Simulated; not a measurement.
# B on Pt(100): change of the work function, part 3 of 5

Wanted: Δφ(θ) for B/Pt(100), starting from the hollow site.

Plane-wave DFT, PBE, built-in PAW (the session's first sound run).

So far, work function, upper face (eV): step 2 (the clean slab) 5.65; step 3 (17 atoms, coverage 0.25 ML, cell 2x2) 5.76.

### Step 4. Adsorbate added, k-mesh 6×6×1, coverage 0.5 ML

System of this step: BPt8 (B/Pt(100)). The cell holds 18 atoms: 16 Pt and 2 B. Its edges and angles: a = 5.544 Å, b = 5.544 Å, c = 24.926 Å, α = 90.0°, β = 90.0°, γ = 90.0°. Vacuum lies along c.

Another coverage, to see how the dipoles act on each other as their distance changes.

The input, input.yaml:

```yaml
crystal:
  lattice:
    - [5.5437171646, 0.0, 0.0]
    - [0.0, 5.5437171646, 0.0]
    - [0.0, 0.0, 24.9256255455]
  atoms:
    - { symbol: Pt, position: [0.25, 0.25, 0.3610741878] }
    - { symbol: Pt, position: [0.0, 0.0, 0.439708122] }
    - { symbol: Pt, position: [0.25, 0.25, 0.5199015937] }
    - { symbol: Pt, position: [0.0, 0.0, 0.5988385663] }
    - { symbol: Pt, position: [0.25, 0.75, 0.3610741878] }
    - { symbol: Pt, position: [0.0, 0.5, 0.439708122] }
    - { symbol: Pt, position: [0.25, 0.75, 0.5199015937] }
    - { symbol: Pt, position: [0.0, 0.5, 0.5988385663] }
    - { symbol: Pt, position: [0.75, 0.25, 0.3610741878] }
    - { symbol: Pt, position: [0.5, 0.0, 0.439708122] }
    - { symbol: Pt, position: [0.75, 0.25, 0.5199015937] }
    - { symbol: Pt, position: [0.5, 0.0, 0.5988385663] }
    - { symbol: Pt, position: [0.75, 0.75, 0.3610741878] }
    - { symbol: Pt, position: [0.5, 0.5, 0.439708122] }
    - { symbol: Pt, position: [0.75, 0.75, 0.5199015937] }
    - { symbol: Pt, position: [0.5, 0.5, 0.5988385663] }
    - { symbol: B, position: [0.25, 0.25, 0.6389258122] }
    - { symbol: B, position: [0.75, 0.75, 0.6389258122] }
kpoints:
  mp_grid: { grid: [6, 6, 1] }
hamiltonian:
  xc: pbe
scf:
  occupations: { method: fermi_dirac, width: 0.1 }
  convergence: { dr2_threshold: 1.0e-08 }
efield:
  axis: 3
  dipole_correction: true
  ramp_position: 0.97
  ramp_width: 0.06
relax:
  f_tol: 0.02
  max_steps: 60
  constraints: [{ sites: [0, 1, 4, 5, 8, 9, 12, 13] }]
output:
  bader: true
  dos: { projected: true, e_range: [-8, 4] }
  write_potential: true
  write_density: true
  volumetric_format: npy
```

Command:

```console
> dft run input.yaml --threads 4 --pin off --max-ram 12288MiB --backend cpu --events-out ev --progress --plain --runs-dir out
```

Numbers of over 12 decimals in the logs are rounded to 6 here.

The program printed:

```text
[...]
Crystal: 18 atoms, lattice volume = 766.034 Å³
Basis set: ecut = 420 eV, 15007 PW (Γ), exchange–correlation on 80×80×360 points (8 copies of the dense FFT grid, shifted against one another)
Bands: 177, of which v1, the nominal top of the filled ones, is band 147 counted from 1 (146 counted from 0)
Symmetry: 16 space group operations
[...]
k-points: 10 of 36
[...]
SCF iter   1: F=—  HF=-200675.057891 eV  |F-HF|=—  |Δ(HF+E_count)|=         —  Δρ=7.77e-3  dr2=4.57e0  ethr=1.77e-3  p=-0.004 e·Å  D=-8.31e-4 V/Å  ΔV_dip=0.02 eV  dr2_dipole=9.45e-1  V_vac-E_F(+/−)=5.17/5.15 eV  ⟨swp⟩=7.3  Hψ=7216  notcnv=0  defer=80
[...]
SCF iter  12: F=-200674.925264 eV  HF=-200674.925264 eV  |F-HF|=9.37e-9  |Δ(HF+E_count)|=   2.29e-8  Δρ=2.86e-7  dr2=1.95e-9  ethr=3.40e-12  p=0.079 e·Å  D=1.86e-2 V/Å  ΔV_dip=-0.46 eV  dr2_dipole=1.19e-10  V_vac-E_F(+/−)=5.20/5.67 eV  ⟨swp⟩=9.1  Hψ=11542  notcnv=0
SCF 1 converged in 12 iterations: F = -200674.925264 eV  dr2 = 1.95e-9
[...]
relax step   1: F+E_penalty+E_count = -200674.92526381 eV  Δ(F+E_penalty+E_count) = +0.000e0 eV  max|allowed force component| = 2.183e0 eV/Å  Δτ_max = 0.0000 Å  (12 SCF iters, accepted)
[...]
SCF iter  12: F=-200675.784184 eV  HF=-200675.784184 eV  |F-HF|=3.94e-8  |Δ(HF+E_count)|=   4.19e-8  Δρ=5.27e-7  dr2=8.43e-9  ethr=3.40e-12  p=0.044 e·Å  D=1.04e-2 V/Å  ΔV_dip=-0.26 eV  dr2_dipole=2.27e-10  V_vac-E_F(+/−)=5.40/5.66 eV  ⟨swp⟩=16.6  Hψ=13689  notcnv=0
SCF 2 converged in 12 iterations: F = -200675.784184 eV  dr2 = 8.43e-9
[...]
relax step   2: F+E_penalty+E_count = -200675.78418427 eV  Δ(F+E_penalty+E_count) = -8.589e-1 eV  max|allowed force component| = 6.739e-1 eV/Å  Δτ_max = 0.1944 Å  (12 SCF iters, accepted)
SCF iter   1: F=—  HF=-200675.905303 eV  |F-HF|=—  |Δ(HF+E_count)|=         —  Δρ=3.11e-3  dr2=5.62e-2  ethr=9.67e-4  p=0.044 e·Å  D=1.04e-2 V/Å  ΔV_dip=-0.26 eV  dr2_dipole=1.01e-3  V_vac-E_F(+/−)=5.41/5.67 eV  ⟨swp⟩=4.2  Hψ=3637  notcnv=0  defer=121
[...]
SCF iter  11: F=-200675.893320 eV  HF=-200675.893320 eV  |F-HF|=1.04e-8  |Δ(HF+E_count)|=   2.24e-8  Δρ=4.43e-7  dr2=3.11e-9  ethr=3.40e-12  p=0.038 e·Å  D=9.06e-3 V/Å  ΔV_dip=-0.23 eV  dr2_dipole=1.14e-12  V_vac-E_F(+/−)=5.44/5.67 eV  ⟨swp⟩=14.2  Hψ=11904  notcnv=0
SCF 3 converged in 11 iterations: F = -200675.893320 eV  dr2 = 3.11e-9
relax step   3: F+E_penalty+E_count = -200675.89331999 eV  Δ(F+E_penalty+E_count) = -1.091e-1 eV  max|allowed force component| = 8.835e-2 eV/Å  Δτ_max = 0.1050 Å  (11 SCF iters, accepted)
[...]
relax step   4: F+E_penalty+E_count = -200675.89795673 eV  Δ(F+E_penalty+E_count) = -4.637e-3 eV  max|allowed force component| = 2.279e-2 eV/Å  Δτ_max = 0.0357 Å  (10 SCF iters, accepted)
SCF iter   1: F=—  HF=-200675.899305 eV  |F-HF|=—  |Δ(HF+E_count)|=         —  Δρ=4.12e-4  dr2=1.23e-3  ethr=3.27e-6  p=0.038 e·Å  D=9.05e-3 V/Å  ΔV_dip=-0.23 eV  dr2_dipole=6.01e-6  V_vac-E_F(+/−)=5.44/5.67 eV  ⟨swp⟩=2.6  Hψ=3288  notcnv=0  defer=120
[...]
SCF iter   8: F=-200675.898316 eV  HF=-200675.898316 eV  |F-HF|=2.40e-8  |Δ(HF+E_count)|=   5.27e-8  Δρ=6.53e-7  dr2=6.87e-9  ethr=3.40e-12  p=0.038 e·Å  D=8.99e-3 V/Å  ΔV_dip=-0.22 eV  dr2_dipole=6.19e-10  V_vac-E_F(+/−)=5.44/5.67 eV  ⟨swp⟩=12.9  Hψ=12562  notcnv=0
SCF 5 converged in 8 iterations: F = -200675.898316 eV  dr2 = 6.87e-9
relax step   5: F+E_penalty+E_count = -200675.89831564 eV  Δ(F+E_penalty+E_count) = -3.589e-4 eV  max|allowed force component| = 5.049e-3 eV/Å  Δτ_max = 0.0080 Å  (8 SCF iters, accepted)
[...]
SCF converged after 8 iterations
Free energy (F): -200675.898316 eV
[...]
Internal energy: -200675.163420 eV  (E = F + TS)
E sigma→0 (E₀):  -200675.530868 eV
Entropy (-TS):   -0.734896 eV (-40.828 meV/atom)
Fermi energy:    3.830008 eV
Dipole field:    D = 0.009004 V/Å  (p = 0.038118 e·Å, saw-weighted, corrected)
Work function:   Φ+ = 5.4427 eV   Φ− = 5.6672 eV
[...]
--- Forces (eV/Å), atoms counted from 1 ---
  atom   1  Pt     0.00000000     0.00000000    -0.20712889
  atom   2  Pt     0.00000000     0.00000000     0.10151490
  atom   3  Pt     0.00000000     0.00000000    -0.00504903
  atom   4  Pt     0.00000000    -0.00000000     0.00089350
  atom   5  Pt     0.00000000     0.00000000     0.00403418
  atom   6  Pt    -0.00000000     0.00000000     0.10151490
  atom   7  Pt    -0.00000000     0.00000000     0.00488958
  atom   8  Pt     0.00000000     0.00000000     0.00089350
  atom   9  Pt     0.00000000    -0.00000000     0.00403418
  atom  10  Pt     0.00000000     0.00000000     0.10151490
  atom  11  Pt    -0.00000000    -0.00000000     0.00488958
  atom  12  Pt     0.00000000     0.00000000     0.00089350
  atom  13  Pt     0.00000000     0.00000000    -0.20712889
  atom  14  Pt    -0.00000000     0.00000000     0.10151490
  atom  15  Pt     0.00000000    -0.00000000    -0.00504903
  atom  16  Pt     0.00000000    -0.00000000     0.00089350
  atom  17  B     -0.00000000     0.00000000    -0.00156270
  atom  18  B     -0.00000000    -0.00000000    -0.00156270
  max |Σ_I F_I| component: 1.12e-7 eV/Å
--- Band table (eV; the first three rows and the last of 10) ---
  k-point 0: bands = [... 143 lower, 3.9129, 3.9212, 4.1714, 4.4223, 4.5116, 4.5309, 4.5309, 4.8082, ... 26 higher]
  k-point 1: bands = [... 143 lower, 3.7328, 3.8030, 4.0024, 4.0025, 4.0879, 4.1207, 4.3012, 4.5029, ... 26 higher]
  k-point 2: bands = [... 143 lower, 3.5797, 3.6445, 3.7498, 3.8170, 3.8284, 4.0293, 4.0781, 4.2754, ... 26 higher]
  k-point 9: bands = [... 143 lower, 2.6064, 3.5270, 3.5270, 3.6068, 3.6068, 3.6872, 3.6872, 3.8089, ... 26 higher]
--- Relaxed structure (5 steps of the walk, 5 accepted, 0 SCFs on fresh bases) ---
  F+E_penalty+E_count = -200675.89831564 eV   max|allowed force component| = 5.049e-3 eV/Å
  atoms:
    - { symbol: Pt, position: [0.25, 0.25, 0.3610741878] }
    - { symbol: Pt, position: [0.0, 0.0, 0.439708122] }
    - { symbol: Pt, position: [0.25, 0.25, 0.522091] }
    - { symbol: Pt, position: [0, 0, 0.606429] }
    - { symbol: Pt, position: [0.25, 0.75, 0.3610741878] }
    - { symbol: Pt, position: [0.0, 0.5, 0.439708122] }
    - { symbol: Pt, position: [0.25, 0.75, 0.519877] }
    - { symbol: Pt, position: [0, 0.5, 0.606429] }
    - { symbol: Pt, position: [0.75, 0.25, 0.3610741878] }
    - { symbol: Pt, position: [0.5, 0.0, 0.439708122] }
    - { symbol: Pt, position: [0.75, 0.25, 0.519877] }
    - { symbol: Pt, position: [0.5, 0, 0.606429] }
    - { symbol: Pt, position: [0.75, 0.75, 0.3610741878] }
    - { symbol: Pt, position: [0.5, 0.5, 0.439708122] }
    - { symbol: Pt, position: [0.75, 0.75, 0.522091] }
    - { symbol: Pt, position: [0.5, 0.5, 0.606429] }
    - { symbol: B, position: [0.25, 0.25, 0.635025] }
    - { symbol: B, position: [0.75, 0.75, 0.635025] }
--- Bader charges: 18 sites ---
  site symbol  charge [e]  shift [e]
     0     Pt     -0.0461     0.0000
     1     Pt      0.0517     0.0000
     2     Pt     -0.0313     0.0000
     3     Pt     -0.1940     0.0045
     4     Pt     -0.0462     0.0000
     5     Pt      0.0517     0.0000
     6     Pt      0.0063     0.0000
     7     Pt     -0.1940     0.0045
     8     Pt     -0.0462     0.0000
     9     Pt      0.0517     0.0000
    10     Pt      0.0063     0.0000
    11     Pt     -0.1940     0.0045
    12     Pt     -0.0461     0.0000
    13     Pt      0.0517     0.0000
    14     Pt     -0.0313     0.0000
    15     Pt     -0.1941     0.0045
    16      B      0.4020     0.0091
    17      B      0.4020     0.0091
  estimated error of the sums over rays = 4.5e-4 e
```

The job ended after 3.5 min (4 threads of Arm Neoverse V2, shared host; peak memory 3.4 GiB; 14 min of CPU time).

Relaxation path:

| step | energy less that of the first step (eV) | largest force component (eV/Å) |
| --- | --- | --- |
| 1 | 0.0000 | 2.1831 |
| 2 | -0.8589 | 0.6739 |
| 3 | -0.9681 | 0.0884 |
| 4 | -0.9727 | 0.0228 |
| 5 | -0.9731 | 0.0050 |

The run keeps the 16 symmetry operations that it works with, so distortions that break them were not tested.

The atoms that moved most (Å):

| atom | dx | dy | dz | length |
| --- | --- | --- | --- | --- |
| Pt4 | 0.000 | 0.000 | 0.189 | 0.189 |
| Pt16 | 0.000 | 0.000 | 0.189 | 0.189 |
| Pt8 | 0.000 | 0.000 | 0.189 | 0.189 |
| Pt12 | 0.000 | 0.000 | 0.189 | 0.189 |
| B18 | 0.000 | 0.000 | -0.097 | 0.097 |
| B17 | 0.000 | 0.000 | -0.097 | 0.097 |
| Pt3 | 0.000 | 0.000 | 0.055 | 0.055 |
| Pt15 | 0.000 | 0.000 | 0.055 | 0.055 |

The relaxed structure:

```xyz
18
Lattice="5.5437 0.0000 0.0000 0.0000 5.5437 0.0000 0.0000 0.0000 24.9256" Properties=species:S:1:pos:R:3
Pt    1.3859    1.3859    9.0000
Pt    0.0000    0.0000   10.9600
Pt    1.3859    1.3859   13.0134
Pt    0.0000    0.0000   15.1156
Pt    1.3859    4.1578    9.0000
Pt    0.0000    2.7719   10.9600
Pt    1.3859    4.1578   12.9583
Pt    0.0000    2.7719   15.1156
Pt    4.1578    1.3859    9.0000
Pt    2.7719    0.0000   10.9600
Pt    4.1578    1.3859   12.9583
Pt    2.7719    0.0000   15.1156
Pt    4.1578    4.1578    9.0000
Pt    2.7719    2.7719   10.9600
Pt    4.1578    4.1578   13.0134
Pt    2.7719    2.7719   15.1156
B     1.3859    1.3859   15.8284
B     4.1578    4.1578   15.8284
```

Numbers from this step:

```
energy at zero smearing        : -200675.5309 eV
work function, upper face      : 5.443 eV
work function, lower face      : 5.667 eV
dipole along the normal        : 0.03812 e·Å
step between the vacuum levels : -0.2244 eV
```

The density of states has structure finer than the step of the table below, so its rows give means over 0.5 eV, whole bins alone (the curve runs from -8 to 1.98 eV). Peaks (eV: height): -4.75: 42.9, -3.67: 38.7, -3.40: 44.1, -3.19: 40.8, -3.07: 45.8, -2.17: 38.6, -0.96: 39.9.

Table of density of states by energy, zero at the Fermi level; means over each step:

| energy (eV) | density of states (states/eV a cell) |
| --- | --- |
| -7.5 | 1.77 |
| -7.0 | 5.23 |
| -6.5 | 10.5 |
| -6.0 | 19.6 |
| -5.5 | 23.6 |
| -5.0 | 20.7 |
| -4.5 | 20.1 |
| -4.0 | 24.5 |
| -3.5 | 27.3 |
| -3.0 | 27.2 |
| -2.5 | 26.0 |
| -2.0 | 27.8 |
| -1.5 | 24.2 |
| -1.0 | 27.5 |
| -0.5 | 24.0 |
| 0.0 | 23.4 |
| 0.5 | 9.38 |
| 1.0 | 5.24 |
| 1.5 | 6.53 |

Projected DOS per atom over height of the atomic layer and energy from the Fermi level. Layers: Pt4 Pt4 Pt4 Pt4 B2 from below.

Ten even steps from '0' (0.05 states/eV) to '9' (2.40 states/eV), each cell a mean:
```
01024
00001
11001
22211
77520
77530
95640
84651
74571
94682
64451
88770
55751
45661
45650
35362
48551
26541
13321
01110
00000
00000
```
Columns: height of the atomic layer (Å) from 9 to 15.8 (not evenly spaced); rows upwards: energy from the Fermi level (eV) from -7.96 to 1.95.

The relaxation took 5 steps and lowered the energy by 0.97 eV; the largest force on the free atoms ends at 0.0050 eV/Å.

The covered face has 5.44 eV, -0.20 eV against the clean one; the bare back face has moved by +0.02 eV, a measure of how thin the slab is.

### Step 5. Adsorbate added, k-mesh 11×11×1, coverage 1 ML

System of this step: BPt4 (B/Pt(100)). The cell holds 5 atoms: 4 Pt and 1 B. Cell: a = 2.772 Å, b = 2.772 Å, c = 24.926 Å, α = 90.0°, β = 90.0°, γ = 90.0°. Vacuum lies along c.

Another coverage, to see how the dipoles act on each other as their distance changes.

input.yaml, the sections that differ from step 4:

```yaml
crystal:
  lattice:
    - [2.7718585823, 0.0, 0.0]
    - [0.0, 2.7718585823, 0.0]
    - [0.0, 0.0, 24.9256255455]
  atoms:
    - { symbol: Pt, position: [0.5, 0.5, 0.3610741878] }
    - { symbol: Pt, position: [0.0, 0.0, 0.439708122] }
    - { symbol: Pt, position: [0.5, 0.5, 0.5199015937] }
    - { symbol: Pt, position: [0.0, 0.0, 0.5988385663] }
    - { symbol: B, position: [0.5, 0.5, 0.6389258122] }
kpoints:
  mp_grid: { grid: [11, 11, 1] }
relax:
  f_tol: 0.02
  max_steps: 60
  constraints: [{ sites: [0, 1] }]
output:
  bader: true
  write_potential: true
  write_density: true
  volumetric_format: npy
# hamiltonian, scf, efield: as in step 4
```

The program printed:

```text
[...]
Crystal: 5 atoms, lattice volume = 191.509 Å³
Basis set: ecut = 420 eV, 3799 PW (Γ), exchange–correlation on 40×40×360 points (8 copies of the dense FFT grid, shifted against one another)
Bands: 45, of which v1, the nominal top of the filled ones, is band 38 counted from 1 (37 counted from 0)
Symmetry: 8 space group operations
[...]
- { symbol: Pt, position: [0.5, 0.5, 0.521310] }
    - { symbol: Pt, position: [0, 0.0, 0.609956] }
    - { symbol: B, position: [0.5, 0.5, 0.637407] }
--- Bader charges: 5 sites ---
  site symbol  charge [e]  shift [e]
     0     Pt     -0.0410     0.0000
     1     Pt      0.0478     0.0000
     2     Pt     -0.0753     0.0000
     3     Pt     -0.3996     0.0092
     4      B      0.4681     0.0092
  estimated error of the sums over rays = 5.6e-4 e
[key lines of the parts left out:]
SCF converged after 9 iterations
Free energy (F): -50245.906506 eV
Fermi energy:    4.730329 eV
Dipole field:    D = 0.068877 V/Å  (p = 0.072896 e·Å, saw-weighted, corrected)
Work function:   Φ+ = 3.9539 eV   Φ− = 5.6707 eV
```

Wall time 27 s (4 threads); peak memory 0.54 GiB.

Relaxation path:

| step | energy less that of the first step (eV) | largest force component (eV/Å) |
| --- | --- | --- |
| 1 | 0.0000 | 2.9996 |
| 2 | -0.3305 | 0.9229 |
| 3 | -0.4323 | 0.1950 |
| 4 | -0.4367 | 0.0414 |
| 5 | -0.4376 | 0.0084 |

The run keeps the 8 symmetry operations that it works with, so distortions that break them were not tested.

The atoms that moved most (Å):

| atom | dx | dy | dz | length |
| --- | --- | --- | --- | --- |
| Pt4 | 0.000 | 0.000 | 0.277 | 0.277 |
| B5 | 0.000 | 0.000 | -0.038 | 0.038 |
| Pt3 | 0.000 | 0.000 | 0.035 | 0.035 |

Final coordinates:

```xyz
5
Lattice="2.7719 0.0000 0.0000 0.0000 2.7719 0.0000 0.0000 0.0000 24.9256" Properties=species:S:1:pos:R:3
Pt    1.3859    1.3859    9.0000
Pt    0.0000    0.0000   10.9600
Pt    1.3859    1.3859   12.9940
Pt    0.0000    0.0000   15.2035
B     1.3859    1.3859   15.8878
```

The relaxation took 5 steps and lowered the energy by 0.44 eV; the largest force on the free atoms ends at 0.0084 eV/Å.

The covered face has 3.95 eV, -1.69 eV against the clean one; the bare back face has moved by +0.03 eV, a measure of how thin the slab is.

### Step 6. Work function against coverage

This step: plane-wave DFT, PBE, built-in PAW; work function against coverage.

The runs are now put side by side.

This step gave:

| Quantity | Value |
| --- | --- |
| work function of the clean face | 5.647 eV |
| largest change of the work function | -1.693 eV |

Table of work function of the covered face by coverage:

| coverage (adsorbates/nm²) | work function of the covered face (eV) |
| --- | --- |
| 0.00 | 5.65 |
| 3.25 | 5.76 |
| 6.51 | 5.44 |
| 13.02 | 3.95 |

The dipole per adsorbate comes from the change of the cell's dipole. Coverage, by row:

| coverage (1/nm²) | coverage (ML) | work function (eV) | change (eV) | dipole per adsorbate, positive end outwards (debye) | mean height of the added atoms over the highest substrate atom (Å) |
| --- | --- | --- | --- | --- | --- |
| 3.254 | 0.25 | 5.765 | 0.1175 | -0.08 | 0.4416 |
| 6.508 | 0.5 | 5.443 | -0.2045 | 0.092 | 0.7128 |
| 13.02 | 1 | 3.954 | -1.693 | 0.351 | 0.6843 |

(Continued in part 4 of 5.)

[Logs are printed without paths, hosts, clocks, repeated set-up lines and the standing remarks that a program may print on its own settings, such as how far it seeks lower states.]

[Hosts, paths, dates, database ids (printed as entryN), source tags and the programs' standing remarks are cut or masked in the printed files.]

[Maps of the electrostatic potential energy from the program leave out the sawtooth potential of an applied field or a dipole correction, so their vacuum need not be flat; planar profiles and work functions include it.]

[The density of states shown here was stored with 400 of the rows of the run's finer table, so its peaks can read low, often by over a quarter, or be missed, and its means over a window can be off by a tenth or more.]
